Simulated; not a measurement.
# Quasiparticle gap of PtS2/PtS2 (1T bilayer)

Wanted: the gap of PtS2/PtS2 (1T bilayer) with a many-body correction, and the time that it takes.

Main program and level: unnamed code; PBE, then G0W0 on it, plane waves, PAW.

## Step 1: The structure

The cell holds 6 atoms: 2 Pt and 4 S. Its edges and angles: a = 3.570 Å, b = 3.570 Å, c = 43.100 Å, α = 90.0°, β = 90.0°, γ = 120.0°. Regions: layer 1 (PtS2), 3 atoms (1 Pt and 2 S); layer 2 (PtS2), 3 atoms (1 Pt and 2 S). Vacuum lies along c.

The start is a generated structure, not a measured one. At the settings of the band run the largest force is still 0.10 eV/Å. Spin-orbit coupling is left out unless a step names it. The Coulomb interaction is cut off across the vacuum.

## Step 2: Relaxing the structure

The structure is relaxed first.

This step: DFT, PBE-D3(BJ), plane waves, PAW; PAW set soft_1.

Input file input.yaml:

```yaml
crystal:
  lattice:
    - [3.57, 0.0, 0.0]
    - [-1.785, 3.0917106915, 0.0]
    - [0.0, 0.0, 43.1]
  atoms:
    - { symbol: Pt, position: [0.0, 0.0, 0.4364269142] }
    - { symbol: S, position: [0.3333333333, 0.6666666667, 0.4651972158] }
    - { symbol: S, position: [0.6666666667, 0.3333333333, 0.4076566125] }
    - { symbol: Pt, position: [0.6666666667, 0.3333333333, 0.5635730858] }
    - { symbol: S, position: [0.3333333333, 0.6666666667, 0.5923433875] }
    - { symbol: S, position: [0.0, 0.0, 0.5348027842] }
  periodic: [true, true, false]
kpoints:
  mp_grid: { grid: [9, 9, 1] }
hamiltonian:
  xc: pbe
  dispersion: d3bj
  pseudopotentials: { kind: paw, paw: { folder: soft_1 } }
scf:
  occupations: { method: fermi_dirac, width: 0.02 }
relax:
  f_tol: 0.01
  max_steps: 100
  cell: {}
```

The run is started by

```console
> dft run input.yaml --threads 4 --pin off --max-ram 17510MiB --backend cpu --events-out ev --progress --plain --runs-dir out
```

Numbers of over 12 decimals in the logs are rounded to 6 here.

What it wrote:

```text
Engine: dft, aarch64-unknown-linux-gnu
Pseudopotentials: kind: paw
Pseudopotential: Pt, paw, valence charge 18, recommended cutoff 420 eV (normal), soft_1/Pt.paw
Pseudopotential: S, paw, valence charge 6, recommended cutoff 420 eV (normal), soft_1/S.paw
Functional definition: PBE
  parameter kappa = 0.804
  parameter beta = 0.066725
  exchange = pbe_x(kappa = kappa, mu = beta*pi^2/3)
  correlation = pbe_c(beta = beta)
Crystal: 6 atoms, lattice volume = 475.712 Å³
Basis set: ecut = 420 eV, 9151 PW (Γ), exchange–correlation on 48×48×600 points (8 copies of the dense FFT grid, shifted against one another)
Bands: 36, of which v1, the nominal top of the filled ones, is band 30 counted from 1 (29 counted from 0)
Symmetry: 6 space group operations
Space group: P3m1 (ITA 156), of the structure as read, at distance tolerance 7.8e-5 Å
k-points: 12 of 81 (time reversal used)
Non-local potential: Pt, projectors of the file, l = 0: 3, l = 1: 2, l = 2: 2, l = 3: 1
Non-local potential: S, projectors of the file, l = 0: 2, l = 1: 2, l = 2: 1
PAW form: soft (Blöchl's): semilocal exchange-correlation on the pseudo side does not see the compensation charge
PAW one-centre angular grid: Pt, 590 points (default); XC on 64 Gauss nodes
PAW one-centre angular grid: S, 110 points (default); XC on 64 Gauss nodes
Initial density: superposition of atomic densities (neutral atoms: chi_scale 0, normalization atom)
Initial wavefunctions: pseudopotential atomic-orbital guess
Functional: x = pbe(κ = 0.804, μ = 0.219515), c = pbe(β = 0.066725)
SCF iter   1: F=—  HF=-28664.462460 eV  |F-HF|=—  |Δ(HF+E_count)|=         —  Δρ=4.93e-2  dr2=1.42e1  ethr=3.10e-3  ⟨swp⟩=18.3  Hψ=3567  notcnv=0
preconditioner: auto → Resta (q_TF=auto, 1.932 Å⁻¹)  ε∞=2.8  [insulator: Δε(μ)=1.500 eV  Ē_g=8.398 eV  σ=0.020 eV  W_gap=1.00  n_scr=26 (ndim 8)  ℏωp=11.3 eV  f_vac=0.730  D(μ)=0.00/eV (n_scr^D=0)  ε∞_Penn≈2.8  vacuum switching on, ρ_ref=5.1e-3 e/Å³]
SCF iter   2: F=—  HF=-28662.947256 eV  |F-HF|=—  |Δ(HF+E_count)|=    1.52e0  Δρ=2.70e-2  dr2=5.98e0  ethr=3.10e-3  ⟨swp⟩=4.7  Hψ=1434  notcnv=0  defer=24
SCF iter   3: F=—  HF=-28661.813932 eV  |F-HF|=—  |Δ(HF+E_count)|=    1.13e0  Δρ=1.04e-2  dr2=1.79e-1  ethr=3.10e-3  ⟨swp⟩=4.0  Hψ=1099  notcnv=0  defer=23
SCF iter   4: F=—  HF=-28661.820169 eV  |F-HF|=—  |Δ(HF+E_count)|=   6.24e-3  Δρ=2.23e-3  dr2=1.21e-1  ethr=2.98e-4  ⟨swp⟩=3.5  Hψ=1051  notcnv=0  defer=24
SCF iter   5: F=—  HF=-28661.809534 eV  |F-HF|=—  |Δ(HF+E_count)|=   1.06e-2  Δρ=1.21e-3  dr2=1.28e-2  ethr=2.01e-4  ⟨swp⟩=3.3  Hψ=715  notcnv=0  defer=24
SCF iter   6: F=—  HF=-28661.808656 eV  |F-HF|=—  |Δ(HF+E_count)|=   8.78e-4  Δρ=3.77e-4  dr2=1.68e-3  ethr=2.13e-5  ⟨swp⟩=3.8  Hψ=1057  notcnv=0  defer=24
SCF iter   7: F=—  HF=-28661.808702 eV  |F-HF|=—  |Δ(HF+E_count)|=   4.65e-5  Δρ=2.01e-4  dr2=1.10e-3  ethr=2.80e-6  ⟨swp⟩=3.3  Hψ=847  notcnv=0  defer=24
SCF iter   8: F=—  HF=-28661.808638 eV  |F-HF|=—  |Δ(HF+E_count)|=   6.44e-5  Δρ=6.50e-5  dr2=7.54e-5  ethr=1.83e-6  ⟨swp⟩=2.3  Hψ=528  notcnv=0  defer=24
SCF iter   9: F=—  HF=-28661.808500 eV  |F-HF|=—  |Δ(HF+E_count)|=   1.38e-4  Δρ=4.10e-5  dr2=1.35e-5  ethr=1.26e-7  ⟨swp⟩=3.2  Hψ=808  notcnv=0  defer=24
SCF iter  10: F=—  HF=-28661.808503 eV  |F-HF|=—  |Δ(HF+E_count)|=   2.85e-6  Δρ=1.61e-5  dr2=1.45e-6  ethr=2.24e-8  ⟨swp⟩=3.1  Hψ=780  notcnv=0  defer=24
SCF iter  11: F=—  HF=-28661.808504 eV  |F-HF|=—  |Δ(HF+E_count)|=   1.17e-6  Δρ=4.60e-6  dr2=1.46e-7  ethr=2.42e-9  ⟨swp⟩=3.2  Hψ=905  notcnv=0  defer=24
SCF iter  12: F=-28661.808504 eV  HF=-28661.808504 eV  |F-HF|=5.34e-9  |Δ(HF+E_count)|=   1.22e-7  Δρ=1.33e-6  dr2=2.00e-8  ethr=1.67e-10  ⟨swp⟩=7.1  Hψ=2102  notcnv=0
SCF 1 converged in 12 iterations: F = -28661.808504 eV  dr2 = 2.00e-8
  greatest PAW one-centre occupation: 1.000 electrons in one spin orbital (limit 2), on the Pt atom at site 3 (counted from 0), in its partial waves of l = 0
relax step   1: F+E_penalty+E_count = -28661.80850392 eV  Δ(F+E_penalty+E_count) = +0.000e0 eV  max|allowed force component| = 1.742e-1 eV/Å  Δτ_max = 0.0000 Å  P = -2.860 N/m  Ω = 475.712 Å³  fix = [c, alpha, beta]  reactions: c +0.000 N/m  (12 SCF iters, dr2 threshold 1.00e-7 eV, accepted)
[...]
relax step   2: F+E_penalty+E_count = -28661.84562952 eV  Δ(F+E_penalty+E_count) = -3.713e-2 eV  max|allowed force component| = 1.225e-1 eV/Å  Δτ_max = 0.1921 Å  P = +0.446 N/m  Ω = 467.354 Å³  energy of the carried Pulay correction = +5.317e-4 eV  fix = [c, alpha, beta]  reactions: c +0.000 N/m  (11 SCF iters, dr2 threshold 6.00e-7 eV, accepted)
[...]
relax step   3: F+E_penalty+E_count = -28661.84768743 eV  Δ(F+E_penalty+E_count) = -2.058e-3 eV  max|allowed force component| = 2.730e-2 eV/Å  Δτ_max = 0.0455 Å  P = -0.014 N/m  Ω = 469.640 Å³  energy of the carried Pulay correction = +3.854e-4 eV  fix = [c, alpha, beta]  reactions: c -0.000 N/m  (8 SCF iters, dr2 threshold 6.00e-7 eV, accepted)
[...]
relax step   4: F+E_penalty+E_count = -28661.84805154 eV  Δ(F+E_penalty+E_count) = -3.641e-4 eV  max|allowed force component| = 1.817e-2 eV/Å  Δτ_max = 0.0142 Å  P = +0.036 N/m  Ω = 469.610 Å³  energy of the carried Pulay correction = +3.873e-4 eV  fix = [c, alpha, beta]  reactions: c +0.000 N/m  (9 SCF iters, dr2 threshold 4.66e-8 eV, accepted)
[...]
relax step   5: F+E_penalty+E_count = -28661.84804779 eV  Δ(F+E_penalty+E_count) = +3.747e-6 eV  max|allowed force component| = 2.651e-2 eV/Å  Δτ_max = 0.0078 Å  P = +0.100 N/m  Ω = 469.834 Å³  energy of the carried Pulay correction = +3.730e-4 eV  fix = [c, alpha, beta]  reactions: c +0.000 N/m  (9 SCF iters, dr2 threshold 2.06e-8 eV, accepted)
[...]
relax step   6: F+E_penalty+E_count = -28661.84808934 eV  Δ(F+E_penalty+E_count) = -4.155e-5 eV  max|allowed force component| = 4.278e-4 eV/Å  Δτ_max = 0.0012 Å  P = +0.002 N/m  Ω = 469.922 Å³  energy of the carried Pulay correction = +3.674e-4 eV  fix = [c, alpha, beta]  reactions: c +0.000 N/m  (7 SCF iters, dr2 threshold 4.39e-8 eV, accepted)
[...]
relax step   7: F+E_penalty+E_count = -28661.84772317 eV  Δ(F+E_penalty+E_count) = +3.662e-4 eV  max|allowed force component| = 4.216e-4 eV/Å  Δτ_max = 0.0000 Å  P = +0.004 N/m  Ω = 469.922 Å³  fix = [c, alpha, beta]  reactions: c +0.000 N/m  stress off target by 3.73e-3 N/m on what of the cell is left free  SCF on the basis re-selected at this cell (its energy is not comparable with the rows above)  (8 SCF iters)
basis re-selected at this cell: Δ(F+E_penalty+E_count) = +3.662e-4 eV, ΔP = +0.002 N/m vs the last step (what re-selecting the basis moved, of the pressure what is left beyond the Pulay correction that the steps carried, after the strain that the cell walked since its last selection, with what the two solves' SCF thresholds leave and, on support functions, any second-order correction that the steps lacked; it is no m [...]
SCF converged after 8 iterations
Free energy (F): -28661.847723 eV
Harris-Foulkes:  -28661.847723 eV  (|F-HF|=9.46e-11)
Internal energy: -28661.847723 eV  (E = F + TS)
E sigma→0 (E₀):  -28661.847723 eV
Fermi energy:    -5.213165 eV
--- Per-component energies (eV) ---
  E_band       = -1617.538051
  E_kinetic    = 1611.618349
  E_local      = -234110.480899  (includes V_loc(G=0)·N_el)
  E_nonlocal   = 543.834193
  E_hartree    = 115941.220151
  E_xc         = -819.077639
  E_vxc        = -872.074310  (∫ρ·V_xc dr)
  E_paw        = -21400.839574  (= ΣΔE_a)
  E_vpaw       = -672.878270  (= ΣTr[D̂ρ^β])
  E_aug_tail   = 0.002221  (compensation charges beyond the density's cutoff)
  E_ewald      = 109573.921423
  E_disp       = -2.045948  (pairwise vdW)
  E_smearing   = -0.000000  (= −TS)
  E_closure    = -0.000000  (closes the sum)
  Σ components = -28661.847723   (vs F -28661.847723, Δ=0.00e0)
--- Forces (eV/Å), atoms counted from 1 ---
  atom   1  Pt    -0.00000000     0.00000000    -0.00026763
  atom   2  S      0.00000000     0.00000000     0.00023650
  atom   3  S      0.00000000    -0.00000000    -0.00006935
  atom   4  Pt    -0.00000000     0.00000000     0.00042144
  atom   5  S      0.00000000    -0.00000000    -0.00004450
  atom   6  S      0.00000000     0.00000000    -0.00027770
  max |Σ_I F_I| component: 1.24e-6 eV/Å
--- 2D stress c σ (N/m, compression-positive) ---
        0.003731      -0.000000      -0.000000
        0.000000       0.003731      -0.000000
       -0.000000      -0.000000       0.000000
  P = ½ c Tr σ = 0.0037 N/m
--- Relaxed structure (6 steps of the walk, 6 accepted, 1 SCFs on fresh bases) ---
  F+E_penalty+E_count = -28661.84772317 eV   max|allowed force component| = 4.216e-4 eV/Å   (the final SCF, on the basis selected at the relaxed cell)
  cell:  # Å, volume = 469.9217 Å³
    - [3.548206, -1.6131063935796958e-18, 0]
    - [-1.774103, 3.072836, 0]
    - [0, 0, 43.1]
  atoms:
    - { symbol: Pt, position: [0, 0, 0.440499] }
    - { symbol: S, position: [0.333333, 0.666667, 0.469063] }
    - { symbol: S, position: [0.666667, 0.333333, 0.411719] }
    - { symbol: Pt, position: [0.666667, 0.333333, 0.559442] }
    - { symbol: S, position: [0.333333, 0.666667, 0.588259] }
    - { symbol: S, position: [0, 0, 0.531018] }
```

The job ended after 30 s (4 threads of Arm Neoverse V2, shared host; peak memory 0.81 GiB).

Relaxation path:

```csv
step,energy less that of the first step (eV),largest force component (eV/Å),volume (Å³)
1,0.0000,0.1742,475.71
2,-0.0371,0.1225,467.35
3,-0.0392,0.0273,469.64
4,-0.0395,0.0182,469.61
5,-0.0395,0.0265,469.83
6,-0.0396,0.0004,469.92
7*,-0.0392,0.0004,469.92
```

Relaxation steps marked * repeat the geometry before them on a plane-wave basis chosen anew for their cell, so energy and pressure can jump there.

Forces are held to the 6 operations that the run works with; a distortion that breaks them can't arise in this run.

```csv
cell as run,before,after,change
a (Å),3.570,3.548,-0.6 %
b (Å),3.570,3.548,-0.6 %
```

The atoms that moved most (Å, along periodic axes as changes of fractional coordinates times the final cell, across vacuum about the mean position):

```csv
atom,dx,dy,dz,length
Pt4,0.000,0.000,-0.178,0.178
S5,0.000,0.000,-0.176,0.176
Pt1,0.000,0.000,0.176,0.176
S3,0.000,0.000,0.175,0.175
S2,0.000,0.000,0.167,0.167
S6,0.000,0.000,-0.163,0.163
```

The relaxed structure:

```xyz
6
Lattice="3.5482 0.0000 0.0000 -1.7741 3.0728 0.0000 0.0000 0.0000 43.1000" Properties=species:S:1:pos:R:3
Pt    0.0000    0.0000   18.9855
S     0.0000    2.0486   20.2166
S     1.7741    1.0243   17.7451
Pt    1.7741    1.0243   24.1119
S     0.0000    2.0486   25.3540
S     0.0000    0.0000   22.8869
```

## Step 3: The PBE band structure

Levels along a band path and on the mesh show where this functional puts the band edges.

This step: DFT, PBE, plane waves, PAW; PAW set soft_1.

The cell differs from the one that the last finished run ended in (c 43.100 → 38.400 Å).

Input file input.yaml:

```yaml
crystal:
  lattice:
    - [3.5482056439, 0.0, 0.0]
    - [-1.774102822, 3.0728362255, 0.0]
    - [0.0, 0.0, 38.4]
  atoms:
    - { symbol: Pt, position: [0.0, 0.0, 0.4332289893] }
    - { symbol: S, position: [0.3333333333, 0.6666666667, 0.4652881175] }
    - { symbol: S, position: [0.6666666667, 0.3333333333, 0.400925921] }
    - { symbol: Pt, position: [0.6666666667, 0.3333333333, 0.5667291691] }
    - { symbol: S, position: [0.3333333333, 0.6666666667, 0.599074079] }
    - { symbol: S, position: [0.0, 0.0, 0.5348263954] }
  periodic: [true, true, false]
kpoints:
  mp_grid: { grid: [6, 6, 1] }
  band_path:
    path:
      - [0, 0, 0]
      - [0.5, 0, 0]
      - [0.3333333333333, 0.3333333333333, 0]
      - [0, 0, 0]
    npoints: 10
hamiltonian:
  xc: pbe
  pseudopotentials: { kind: paw, paw: { folder: soft_1 } }
scf:
  occupations: { method: fermi_dirac, width: 0.02 }
  n_extra_bands: 6
output:
  eigenvalues: true
  forces: true
  stress: true
  write_density: true
  write_potential: true
  elf: true
  volumetric_format: npy
```

What it wrote:

```text
[...]
Crystal: 6 atoms, lattice volume = 418.677 Å³
Basis set: ecut = 420 eV, 8067 PW (Γ), exchange–correlation on 48×48×540 points (8 copies of the dense FFT grid, shifted against one another)
Bands: 36, of which v1, the nominal top of the filled ones, is band 30 counted from 1 (29 counted from 0)
Symmetry: 6 space group operations
[...]
k-points: 7 of 36 (time reversal used)
[...]
SCF iter   1: F=—  HF=-28662.434955 eV  |F-HF|=—  |Δ(HF+E_count)|=         —  Δρ=5.23e-2  dr2=1.40e1  ethr=3.10e-3  ⟨swp⟩=18.4  Hψ=2101  notcnv=0
[...]
SCF iter  12: F=-28659.801078 eV  HF=-28659.801078 eV  |F-HF|=2.60e-8  |Δ(HF+E_count)|=   2.78e-7  Δρ=1.37e-6  dr2=9.78e-9  ethr=1.67e-10  ⟨swp⟩=30.3  Hψ=3082  notcnv=0
SCF 1 converged in 12 iterations: F = -28659.801078 eV  dr2 = 9.78e-9
[...]
NSCF: frozen V_eff on 31 k-points
SCF converged after 12 iterations
Free energy (F): -28659.801078 eV
[...]
Internal energy: -28659.801078 eV  (E = F + TS)
E sigma→0 (E₀):  -28659.801078 eV
Fermi energy:    -5.137719 eV
[...]
--- Forces (eV/Å), atoms counted from 1 ---
  atom   1  Pt     0.00000000     0.00000000    -0.09653958
  atom   2  S     -0.00000000     0.00000000    -0.05088202
  atom   3  S      0.00000000     0.00000000    -0.09638810
  atom   4  Pt    -0.00000000    -0.00000000     0.10352184
  atom   5  S     -0.00000000    -0.00000000     0.09458995
  atom   6  S     -0.00000000    -0.00000000     0.04569516
  max |Σ_I F_I| component: 2.75e-6 eV/Å
--- 2D stress c σ (N/m, compression-positive) ---
        3.147598      -0.000000       0.000000
       -0.000000       3.147598       0.000000
        0.000000       0.000000       0.000000
  P = ½ c Tr σ = 3.1476 N/m
--- Band table (eV; the first three rows and the last of 7) ---
  k-point 0: bands = [... 26 lower, -6.7406, -6.5629, -6.5629, -6.1023, -3.2641, -3.2641, -3.0308, -3.0308, ... 2 higher]
  k-point 1: bands = [... 26 lower, -6.5917, -6.4866, -6.4267, -5.8025, -4.3265, -4.1124, -3.6299, -3.3362, ... 2 higher]
  k-point 2: bands = [... 26 lower, -7.3162, -7.1248, -6.9986, -6.5924, -4.4031, -3.7953, -3.7032, -3.3435, ... 2 higher]
  k-point 6: bands = [... 26 lower, -7.2650, -7.1302, -6.9684, -6.9553, -4.4823, -4.2774, -4.1624, -3.7953, ... 2 higher]
```

The job ended after 8.1 s (4 threads; peak memory 0.79 GiB).

This step gave:

* filled bands: 30
* gap: 1.036 eV
* valence top at: k = (0.067, 0.067, 0.000)
* conduction bottom at: k = (0.250, 0.000, 0.000)
* least direct gap: 1.395 eV
* cell height: 38.4 Å
* thickness between outer atoms: 7.609 Å
* ionisation potential (top face): 5.812 eV
* electron affinity (top face): 4.776 eV

Over mesh and path the gap is 1.036 eV, from k = (0.067, 0.067, 0.000) to k = (0.250, 0.000, 0.000). The least direct gap found is 1.395 eV, at k = (0.200, 0.000, 0.000). On the 6×6×1 mesh alone the same run gives 1.320 eV, so that mesh misses an edge of PBE: 1.320 − 1.036 = +0.284 eV.

Electronic bands along the path, in eV, zero at the top of the highest nominally filled band:

```csv
point,band 27,band 28,band 29,band 30,band 31,band 32,band 33,band 34
Γ,-0.99,-0.81,-0.81,-0.35,2.49,2.49,2.72,2.72
halfway,-1.10,-0.92,-0.89,-0.43,1.04,1.65,2.01,2.33
M,-2.39,-2.24,-2.18,-1.82,2.15,2.18,2.33,2.58
halfway,-1.82,-1.68,-1.43,-1.26,1.55,1.66,2.08,2.20
K,-1.51,-1.38,-1.22,-1.20,1.27,1.48,1.59,1.96
halfway,-1.30,-0.99,-0.73,-0.42,1.30,1.45,1.64,2.02
Γ,-0.99,-0.81,-0.81,-0.35,2.49,2.49,2.72,2.72
```

Valence density in the ca plane at fractional y = 0.000, with atoms of Pt and S within 0.2 Å of it. It is the smooth field of the valence electrons, not physical close to the nuclei.

Values in units of 1e0 e/Å³, 5 rows by 16 columns, each cell a mean:
```
0.0 0.0 0.0 0.0 0.0 0.0 0.0 0.4 5.6 2.2 0.1 0.3 0.9 0.6 0.1 0.0
0.0 0.0 0.0 0.0 0.0 0.0 0.1 0.3 0.6 0.4 0.2 0.1 0.3 0.4 0.4 0.2
0.0 0.0 0.0 0.0 0.0 0.0 0.1 0.4 0.2 0.3 0.2 0.1 0.1 0.5 0.6 0.3
0.0 0.0 0.0 0.0 0.0 0.0 0.1 0.3 1.2 0.6 0.1 0.1 0.5 0.4 0.3 0.1
0.0 0.0 0.0 0.0 0.0 0.0 0.0 0.5 7.5 3.0 0.1 0.4 0.8 0.6 0.1 0.0
```
Columns run along c (16.0 Å, from fractional 0.21 to 0.63 of the cell), rows up along a (3.5 Å). Atoms in or near the plane, at fractional coordinates: Pt at (0.43, 0.00), S at (0.53, 0.00).

ELF in the ca plane at fractional y = 0.000, with atoms of Pt and S within 0.2 Å of it. It is the smooth field of the valence electrons, not physical close to the nuclei.

Ten even steps from '0' (0.00) to '9' (0.94), each cell a mean:
```
00000000000000000001245665421028972376200000
00000000000000000012223553321005898874211111
00000000000000001245543233454201467642224554
00000000000000013567763223666520012223236776
00000000000000014677764113677620001233346877
00000000000000012456653223566410134432235665
00000000000000000123333443333102788863222332
00000000000000000001234554321016985685200000
00000000000000000001256666531028960166200000
```
Columns run along c (16.0 Å, from fractional 0.21 to 0.63 of the cell), rows up along a (3.5 Å). Atoms in or near the plane, at fractional coordinates: Pt at (0.43, 0.00), S at (0.53, 0.00).

[end of part 1 of 2]

[Paths, hosts, dates, memory and timing lines, banners, echoed tables and standing remarks are left out of the program output.]

[Logs are printed without paths, hosts, clocks, repeated set-up lines and the standing remarks that a program may print on its own settings, such as how far it seeks lower states.]

[Runs of the session that timed out or met a known fault of the program may be left out.]

[Cells called generated may have been cut or substituted from an entry of the Crystallography Open Database or the Materials Project.]

[Hosts, paths, dates, database ids (printed as entryN), source tags and the programs' standing remarks are cut or masked in the printed files.]
